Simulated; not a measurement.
## Te2Pt monolayer (2H) under uniaxial strain along the armchair direction, normal to a, with the width clamped

Wanted: the shifts of the zone-centre modes of Te2Pt monolayer (2H) with strain.

Method: DFT PBE, scalar-relativistic, plane waves, PAW; PAW set soft_1.

Most raw output is cut from this account.

**1. The structure**

The cell holds 3 atoms: 1 Pt and 2 Te. Its edges and angles: a = 3.880 Å, b = 3.880 Å, c = 31.000 Å, α = 90.0°, β = 90.0°, γ = 120.0°. Vacuum lies along c. The height across the vacuum is the one that the program set for its solve, not the one typed.

**2. A rough relaxation first**

A rough relaxation comes first, because large forces or stress need no tight tolerances yet. The program lengthens the typed cell of 20.0 Å along the normal to 31.0 Å, as its cut-off of the electrostatics needs, and moves no atom.

Input file input.yaml:

```yaml
crystal:
  lattice:
    - [3.88, 0.0, 0.0]
    - [-1.94, 3.36018, 0.0]
    - [0.0, 0.0, 20.0]
  atoms:
    - { symbol: Pt, position: [0.333333, 0.666667, 0.5] }
    - { symbol: Te, position: [0.666667, 0.333333, 0.59] }
    - { symbol: Te, position: [0.666667, 0.333333, 0.41] }
  periodic: [true, true, false]
kpoints:
  mp_grid: { grid: [6, 6, 1] }
hamiltonian:
  xc: pbe
  pseudopotentials: { kind: paw, paw: { folder: soft_1 } }
scf:
  occupations: { method: gaussian, width: 0.1 }
output:
  forces: true
  stress: true
  eigenvalues: true
relax:
  adjacent_minimum: "off"
  f_tol: 0.05
  max_steps: 80
  cell: { stress_2d_tol: 0.02 }
```

On the command line:

```sh
$ dft run input.yaml --threads 4 --pin off --max-ram 16384MiB --backend cpu --events-out ev --progress --plain --runs-dir out
```

It took 19 s on 4 threads of Arm Neoverse V1, shared host; peak memory 0.69 GiB; 73 s of CPU time.

Step by step:

| step | energy less that of the first step (eV) | largest force component (eV/Å) | volume (Å³) |
| --- | --- | --- | --- |
| 1 | 0.0000 | 1.7383 | 404.16 |
| 2 | -0.4524 | 0.2312 | 398.33 |
| 3 | -0.4570 | 0.1089 | 399.92 |
| 4 | -0.4581 | 0.0007 | 400.63 |
| 5 | -0.4582 | 0.0019 | 401.25 |
| 6 | -0.4582 | 0.0001 | 401.69 |
| 7* | -0.4580 | 0.0000 | 401.69 |

Relaxation steps marked * repeat the geometry before them on a plane-wave basis chosen anew for their cell, so energy and pressure can jump there.

The run keeps the 12 symmetry operations that it works with, so distortions that break them were not tested.

| cell as run | before | after | change |
| --- | --- | --- | --- |
| a (Å) | 3.880 | 3.868 | -0.3 % |
| b (Å) | 3.880 | 3.868 | -0.3 % |

The atoms that moved most (Å, along periodic axes as changes of fractional coordinates times the final cell, across vacuum about the mean position):

| atom | dx | dy | dz | length |
| --- | --- | --- | --- | --- |
| Te2 | 0.000 | 0.000 | -0.226 | 0.226 |
| Te3 | 0.000 | 0.000 | 0.226 | 0.226 |

Final coordinates:

```cif
data_structure
_symmetry_space_group_name_H-M 'P 1'
_symmetry_Int_Tables_number 1
_cell_length_a 3.8681
_cell_length_b 3.8681
_cell_length_c 31.0000
_cell_angle_alpha 90.000
_cell_angle_beta 90.000
_cell_angle_gamma 120.000
_cell_volume 401.69
loop_
_atom_site_label
_atom_site_type_symbol
_atom_site_fract_x
_atom_site_fract_y
_atom_site_fract_z
_atom_site_occupancy
Pt1 Pt 0.33333 0.66667 0.32258 1
Te2 Te 0.66667 0.33333 0.37336 1
Te3 Te 0.66667 0.33333 0.27180 1
```

Numbers from this step:

* gap on the k-mesh: 0 eV
* area per atom: 4.319 Å²

The relaxation ends with a largest force component of 1.2e-5 eV/Å.

**3. Bringing the structure to rest**

The cell and atoms are relaxed, since residual forces and stress would shift the frequencies.

Input file input.yaml:

```yaml
crystal:
  lattice:
    - [3.8681101695, 0.0, 0.0]
    - [-1.9340550848, 3.3498816714, 0.0]
    - [0.0, 0.0, 31.0]
  atoms:
    - { symbol: Pt, position: [0.3333333333, 0.6666666667, 0.3225806452] }
    - { symbol: Te, position: [0.6666666667, 0.3333333333, 0.3733643504] }
    - { symbol: Te, position: [0.6666666667, 0.3333333333, 0.2717969399] }
  periodic: [true, true, false]
kpoints:
  mp_grid: { grid: [12, 12, 1] }
hamiltonian:
  xc: pbe
  pseudopotentials: { kind: paw, paw: { folder: soft_1 } }
scf:
  occupations: { method: gaussian, width: 0.1 }
output:
  forces: true
  stress: true
  eigenvalues: true
  write_density: true
  write_potential: true
  elf: true
  volumetric_format: npy
relax:
  adjacent_minimum: "off"
  f_tol: 0.005
  max_steps: 80
  cell: { stress_2d_tol: 0.02 }
```

Elapsed: 51 s, on 4 threads; peak memory 0.77 GiB.

Step by step:

| step | energy less that of the first step (eV) | largest force component (eV/Å) | volume (Å³) |
| --- | --- | --- | --- |
| 1 | 0.0000 | 0.1149 | 401.69 |
| 2 | 0.0003 | 0.2482 | 407.04 |
| 3 | -0.0044 | 0.0067 | 405.89 |
| 4 | -0.0050 | 0.0213 | 408.49 |
| 5 | -0.0051 | 0.0005 | 409.00 |
| 6* | -0.0054 | 0.0007 | 409.00 |

Relaxation steps marked * repeat the geometry before them on a plane-wave basis chosen anew for their cell, so energy and pressure can jump there. Relaxation step 2 was tried and not accepted.

The run keeps the 12 symmetry operations that it works with, so distortions that break them were not tested.

| cell as run | before | after | change |
| --- | --- | --- | --- |
| a (Å) | 3.868 | 3.903 | +0.9 % |
| b (Å) | 3.868 | 3.903 | +0.9 % |

The atoms that moved most (Å, along periodic axes as changes of fractional coordinates times the final cell, across vacuum about the mean position):

| atom | dx | dy | dz | length |
| --- | --- | --- | --- | --- |
| Te3 | 0.000 | 0.000 | 0.028 | 0.028 |
| Te2 | 0.000 | 0.000 | -0.028 | 0.028 |

Final coordinates:

```xyz
3
Lattice="3.9031 0.0000 0.0000 -1.9516 3.3802 0.0000 0.0000 0.0000 31.0000" Properties=species:S:1:pos:R:3
Pt    0.0000    2.2535   10.0000
Te    1.9516    1.1267   11.5468
Te    1.9516    1.1267    8.4532
```

This step gave:

```yaml
area_per_atom: 4.398 Å²
```

Valence density in the ac plane at fractional y = 0.333, with atoms of Te within 0.2 Å of it. It is the smooth field of the valence electrons, not physical close to the nuclei.

Ten steps, logarithmic in the rise over the least value, from '_' (0 e/Å³) to '@' (10 e/Å³), each cell a mean:
```
____________________________
____________________________
____________________________
____________________________
____________________________
____________________________
____________________________
____________________________
____________________________
____________________________
____________________________
____________________________
____________________________
__________________....______
....__....::--**##%%%%**==::
::::::::::----++##%%%%**==--
::------::::----==++====--::
::......::--==##@@@@@@##++--
____________..::::::::::....
____________________________
____________________________
____________________________
____________________________
____________________________
```
Columns run along a (3.9 Å), rows up along c (31.0 Å). Atoms in or near the plane, at fractional coordinates: Te at (0.67, 0.37), Te at (0.67, 0.27).

Electrostatic potential energy in the ac plane at fractional y = 0.333, with atoms of Te within 0.2 Å of it. With pseudopotentials it is smooth inside the atoms' cores, unlike the true potential.

Ten even steps from '0' (-27 eV) to '9' (0 eV), each cell a mean:
```
99999999999999
99999999999999
99999999999999
99999999999999
99999999999999
99999999999999
99999999999999
99999999999999
99999999999999
99999999999999
99999999999999
99999999999999
99999999999999
99999999999999
89998742344236
88888742343236
87778875434467
89998610365004
99999988777789
99999999999999
99999999999999
99999999999999
99999999999999
99999999999999
```
Columns run along a (3.9 Å; values clipped at the 3rd and 97th percentile), rows up along c (31.0 Å). Atoms in or near the plane, at fractional coordinates: Te at (0.67, 0.37), Te at (0.67, 0.27).

ELF in the ac plane at fractional y = 0.333, with atoms of Te within 0.2 Å of it. It is the smooth field of the valence electrons, not physical close to the nuclei.

Ten even steps from '_' (0.00) to '@' (0.71), each cell a mean:
```
____________________________
____________________________
____________________________
____________________________
____________________________
____________________________
____________________________
____________________________
____________________________
____________________________
____________________________
____________________________
____________________________
::______..--++##%%%%%%##**==
**--..::++%%%%##++==++**%%%%
++==--==++****==------==++**
============++++========++++
##==::--**%%##==::..::--**##
--..____::**%%@@@@@@@@@@@@##
____________..::::::::::..__
____________________________
____________________________
____________________________
____________________________
```
Columns run along a (3.9 Å), rows up along c (31.0 Å). Atoms in or near the plane, at fractional coordinates: Te at (0.67, 0.37), Te at (0.67, 0.27).

**4. Tight relaxation**

Phonons need small forces and stress, so the relaxation is finished with tight tolerances on 12×12×1 k points.

input.yaml, the sections that differ from step 3:

```yaml
crystal:
  lattice:
    - [3.9031295498, 0.0, 0.0]
    - [-1.9515647749, 3.3802093444, 0.0]
    - [0.0, 0.0, 31.0]
  atoms:
    - { symbol: Pt, position: [0.3333333333, 0.6666666667, 0.3225806452] }
    - { symbol: Te, position: [0.6666666667, 0.3333333333, 0.3724764923] }
    - { symbol: Te, position: [0.6666666667, 0.3333333333, 0.272684798] }
  periodic: [true, true, false]
scf:
  occupations: { method: methfessel_paxton, width: 0.2 }
relax:
  adjacent_minimum: "off"
  f_tol: 0.001
  max_steps: 60
  cell: { stress_2d_tol: 0.002 }
# kpoints, hamiltonian, output: as in step 3
```

It took 41 s on 4 threads; peak memory 0.78 GiB; 2.7 min of CPU time.

Little changed from the start: no atom moved by 0.005 Å and no cell edge by 0.1 %.

This step gave:

- area per atom: 4.399 Å²

ELF in the ac plane at fractional y = 0.333, with atoms of Te within 0.2 Å of it. It is the smooth field of the valence electrons, not physical close to the nuclei.

Ten even steps from '_' (0.00) to '@' (0.71), each cell a mean:
```
____________________________
____________________________
____________________________
____________________________
____________________________
____________________________
____________________________
____________________________
____________________________
____________________________
____________________________
____________________________
____________________________
::______..--++##%%%%%%##**==
**--..::++%%%%##++==++**%%%%
++==--==++****==------==++**
============++++========++++
##==::--**%%##==::..::--**##
--..____::**%%@@@@@@@@@@@@##
____________..::::::::::..__
____________________________
____________________________
____________________________
____________________________
```
Columns run along a (3.9 Å), rows up along c (31.0 Å). Atoms in or near the plane, at fractional coordinates: Te at (0.67, 0.37), Te at (0.67, 0.27).

Electrostatic potential energy in the ac plane at fractional y = 0.333, with atoms of Te within 0.2 Å of it. With pseudopotentials it is smooth inside the atoms' cores, unlike the true potential.

Values in eV, 24 rows by 14 columns, each cell a mean:
```
  0   0   0   0   0   0   0   0   0   0   0   0   0   0
  0   0   0   0   0   0   0   0   0   0   0   0   0   0
  0   0   0   0   0   0   0   0   0   0   0   0   0   0
  0   0   0   0   0   0   0   0   0   0   0   0   0   0
  0   0   0   0   0   0   0   0   0   0   0   0   0   0
  0   0   0   0   0   0   0   0   0   0   0   0   0   0
  0   0   0   0   0   0   0   0   0   0   0   0   0   0
  0   0   0   0   0   0   0   0   0   0   0   0   0   0
  0   0   0   0   0   0   0   0   0   0   0   0   0   0
  0   0   0   0   0   0   0   0   0   0   0   0   0   0
  0   0   0   0   0   0   0   0   0   0   0   0   0   0
  0   0   0   0   0   0   0   0   0   0   0   0   0   0
  0   0   0   0   0   0   0   0   0   0   0   0   0   0
  0   0   0   0   0  -1  -1  -1  -1  -2  -2  -1  -1  -1
 -4  -2  -1  -1  -3  -7 -15 -21 -18 -15 -16 -21 -18 -10
 -5  -4  -4  -4  -5  -8 -15 -21 -18 -16 -16 -21 -18 -10
 -5  -5  -6  -6  -5  -5  -8 -13 -15 -17 -16 -14  -9  -6
 -5  -2  -2  -2  -4 -10 -22 -27 -17  -9 -12 -25 -26 -15
 -1  -1   0  -1  -1  -2  -3  -5  -7  -8  -8  -6  -3  -2
  0   0   0   0   0   0   0   0   0   0   0   0   0   0
  0   0   0   0   0   0   0   0   0   0   0   0   0   0
  0   0   0   0   0   0   0   0   0   0   0   0   0   0
  0   0   0   0   0   0   0   0   0   0   0   0   0   0
  0   0   0   0   0   0   0   0   0   0   0   0   0   0
```
Columns run along a (3.9 Å; values clipped at the 3rd and 97th percentile), rows up along c (31.0 Å). Atoms in or near the plane, at fractional coordinates: Te at (0.67, 0.37), Te at (0.67, 0.27).

Valence density in the ac plane at fractional y = 0.333, with atoms of Te within 0.2 Å of it. It is the smooth field of the valence electrons, not physical close to the nuclei.

Values in e/Å³, 24 rows by 14 columns, each cell a mean:
```
 0  0  0  0  0  0  0  0  0  0  0  0  0  0
 0  0  0  0  0  0  0  0  0  0  0  0  0  0
 0  0  0  0  0  0  0  0  0  0  0  0  0  0
 0  0  0  0  0  0  0  0  0  0  0  0  0  0
 0  0  0  0  0  0  0  0  0  0  0  0  0  0
 0  0  0  0  0  0  0  0  0  0  0  0  0  0
 0  0  0  0  0  0  0  0  0  0  0  0  0  0
 0  0  0  0  0  0  0  0  0  0  0  0  0  0
 0  0  0  0  0  0  0  0  0  0  0  0  0  0
 0  0  0  0  0  0  0  0  0  0  0  0  0  0
 0  0  0  0  0  0  0  0  0  0  0  0  0  0
 0  0  0  0  0  0  0  0  0  0  0  0  0  0
 0  0  0  0  0  0  0  0  0  0  0  0  0  0
 0  0  0  0  0  0  0  0  0  0  0  0  0  0
 0  0  0  0  0  0  0  2  4  6  5  2  1  0
 0  0  0  0  0  0  0  1  4  5  5  2  1  0
 0  0  0  0  0  0  0  0  1  1  1  1  0  0
 0  0  0  0  0  0  1  3  7 10  9  4  1  0
 0  0  0  0  0  0  0  0  0  0  0  0  0  0
 0  0  0  0  0  0  0  0  0  0  0  0  0  0
 0  0  0  0  0  0  0  0  0  0  0  0  0  0
 0  0  0  0  0  0  0  0  0  0  0  0  0  0
 0  0  0  0  0  0  0  0  0  0  0  0  0  0
 0  0  0  0  0  0  0  0  0  0  0  0  0  0
```
Columns run along a (3.9 Å), rows up along c (31.0 Å). Atoms in or near the plane, at fractional coordinates: Te at (0.67, 0.37), Te at (0.67, 0.27).

The largest force component left is 0.19 meV/Å, within the tolerances set.

**5. Zone-centre response at rest**

The force constants come from the linear response of the density to a displacement.

The modes at rest are the reference of the series.

input.yaml, the sections that differ from step 4:

```yaml
crystal:
  lattice:
    - [3.9035773718, 0.0, 0.0]
    - [-1.9517886859, 3.3805971697, 0.0]
    - [0.0, 0.0, 31.0]
  atoms:
    - { symbol: Pt, position: [0.3333333333, 0.6666666667, 0.3225806452] }
    - { symbol: Te, position: [0.6666666667, 0.3333333333, 0.3724538085] }
    - { symbol: Te, position: [0.6666666667, 0.3333333333, 0.2727074818] }
  periodic: [true, true, false]
output:
  eigenvalues: true
phonons:
  method: dfpt
# kpoints, hamiltonian, scf: as in step 4
# relax: removed
```

The job ended after 2.7 min (4 threads; peak memory 1.9 GiB; 10 min of CPU time).

This step gave:

| Property | Result |
| --- | --- |
| sum-rule residual before enforcement | 1.57e-4 eV/Å² |
| point group | -6m2 |
| highest optical mode at the zone centre (no LO-TO term) | 155.7 cm⁻¹ |
| lowest optical zone-centre mode | 88.6 cm⁻¹ |

Patterns of degenerate modes are one choice out of their space. Modes at Γ, with each element's share of the kinetic energy:

| mode | frequency (cm⁻¹) | symmetry | Pt % | Te % |
| --- | --- | --- | --- | --- |
| 1 | 0.0 | acoustic | 43 | 57 |
| 2 | 0.0 | acoustic | 43 | 57 |
| 3 | 0.0 | acoustic | 43 | 57 |
| 4 | 88.6 | E'' | 0 | 100 |
| 5 | 88.6 | E'' | 0 | 100 |
| 6 | 114.3 | E' | 57 | 43 |
| 7 | 114.3 | E' | 57 | 43 |
| 8 | 114.5 | A2'' | 57 | 43 |
| 9 | 155.7 | A1' | 0 | 100 |

Displacements in mode 5 (88.6 cm⁻¹), the largest set to 1:
```
Pt1  0.00  0.00  0.00
Te2 -1.00  0.36  0.00
Te3  1.00 -0.36  0.00
```

Displacements in mode 9 (155.7 cm⁻¹), the largest set to 1:
```
Pt1  0.00  0.00  0.00
Te2  0.00  0.00  1.00
Te3  0.00  0.00 -1.00
```

Before it was imposed, the acoustic sum rule was missed by 1.6e-4 eV/Å². Small misses are needed for a sound result but don't prove that mesh and cutoff are converged. The lowest optical mode is real, 88.6 cm⁻¹.

**6. Relaxation of a member: uniaxial strain of +5 % along the armchair direction, normal to a, with the width clamped**

The cell takes a uniaxial strain of +5 % along the armchair direction, normal to a, with the width clamped. The cell is held, and the atoms relax in it.

input.yaml, the sections that differ from step 5:

```yaml
crystal:
  lattice:
    - [3.9035773718, 0.0, 0.0]
    - [-1.9517886859, 3.5496270282, 0.0]
    - [0.0, 0.0, 31.0]
  atoms:
    - { symbol: Pt, position: [0.3387872721, 0.6775745441, 0.3225806452] }
    - { symbol: Te, position: [0.6639396973, 0.3278793946, 0.3710719237] }
    - { symbol: Te, position: [0.6639396973, 0.3278793946, 0.2740893667] }
  periodic: [true, true, false]
output:
  forces: true
  stress: true
  eigenvalues: true
relax:
  adjacent_minimum: "off"
  f_tol: 0.001
  max_steps: 60
# kpoints, hamiltonian, scf: as in step 5
# phonons: removed
```

Wall time 79 s (4 threads); peak memory 0.97 GiB.

The steps of the relaxation:

| step | energy less that of the first step (eV) | largest force component (eV/Å) |
| --- | --- | --- |
| 1 | 0.0000 | 0.1165 |
| 2 | 0.0018 | 0.2054 |
| 3 | -0.0018 | 0.0285 |
| 4 | -0.0018 | 0.0075 |
| 5 | -0.0018 | 0.0001 |
| 6 | -0.0018 | 0.0001 |

Relaxation step 2 was tried and not accepted.

Forces are held to the 4 operations that the run works with; a distortion that breaks them can't arise in this run.

The atoms that moved most (Å):

| atom | dx | dy | dz | length |
| --- | --- | --- | --- | --- |
| Te2 | 0.000 | -0.005 | -0.011 | 0.012 |
| Te3 | 0.000 | -0.005 | 0.011 | 0.012 |
| Pt1 | 0.000 | 0.010 | 0.000 | 0.010 |

Final coordinates:

```xyz
3
Lattice="3.9036 0.0000 0.0000 -1.9518 3.5496 0.0000 0.0000 0.0000 31.0000" Properties=species:S:1:pos:R:3
Pt    0.0000    2.4155   10.0000
Te    1.9518    1.1587   11.4920
Te    1.9518    1.1587    8.5080
```

This step gave:

* area per atom: 4.619 Å²

The largest force component left is 0.11 meV/Å.

**7. Modes of this member: uniaxial strain of +5 % along the armchair direction, normal to a, with the width clamped**

The zone-centre modes follow for uniaxial strain of +5 % along the armchair direction, normal to a, with the width clamped.

input.yaml, the sections that differ from step 6:

```yaml
crystal:
  lattice:
    - [3.9035773718, 0.0, 0.0]
    - [-1.9517886859, 3.5496270282, 0.0]
    - [0.0, 0.0, 31.0]
  atoms:
    - { symbol: Pt, position: [0.3402403473, 0.6804806945, 0.3225806452] }
    - { symbol: Te, position: [0.6632131597, 0.3264263194, 0.3707112642] }
    - { symbol: Te, position: [0.6632131597, 0.3264263194, 0.2744500262] }
  periodic: [true, true, false]
output:
  eigenvalues: true
phonons:
  method: dfpt
# kpoints, hamiltonian, scf: as in step 6
# relax: removed
```

Wall time 3.5 min (4 threads); peak memory 2.1 GiB; 14 min of CPU time.

Numbers from this step:

```yaml
sum_rule_residual_before_enforcement: 7.37e-5 eV/Å²
point_group: mm2
highest_optical_mode_at_the_zone_centre_no_lo_to_term: 154.1 cm⁻¹
lowest_optical_zone_centre_mode: 83.73 cm⁻¹
```

Patterns of degenerate modes are one choice out of their space. The modes at Γ (shares of kinetic energy by element, %):

| mode | frequency (cm⁻¹) | symmetry | Pt % | Te % |
| --- | --- | --- | --- | --- |
| 1 | 0.0 | acoustic | 43 | 57 |
| 2 | 0.0 | acoustic | 43 | 57 |
| 3 | 0.0 | acoustic | 43 | 57 |
| 4 | 83.7 | B1 | 5 | 95 |
| 5 | 84.0 | A2 | 0 | 100 |
| 6 | 105.5 | B2 | 57 | 43 |
| 7 | 109.8 | B1 | 51 | 49 |
| 8 | 111.8 | A1 | 56 | 44 |
| 9 | 154.1 | A1 | 0 | 100 |

Displacements in mode 4 (83.7 cm⁻¹), the largest set to 1:
```
Pt1  0.00  0.00 -0.28
Te2  0.00 -1.00  0.21
Te3  0.00  1.00  0.21
```

Displacements in mode 9 (154.1 cm⁻¹), the largest set to 1:
```
Pt1  0.00 -0.06  0.00
Te2  0.00  0.04 -1.00
Te3  0.00  0.04  1.00
```

The lowest optical mode is real, 83.7 cm⁻¹, and the highest lies at 154.1 cm⁻¹.

(Continued in part 2 of 2.)

[Logs are printed without paths, hosts, clocks, repeated set-up lines and the standing remarks that a program may print on its own settings, such as how far it seeks lower states.]

[Hosts, paths, dates, database ids (printed as entryN), source tags and the programs' standing remarks are cut or masked in the printed files.]
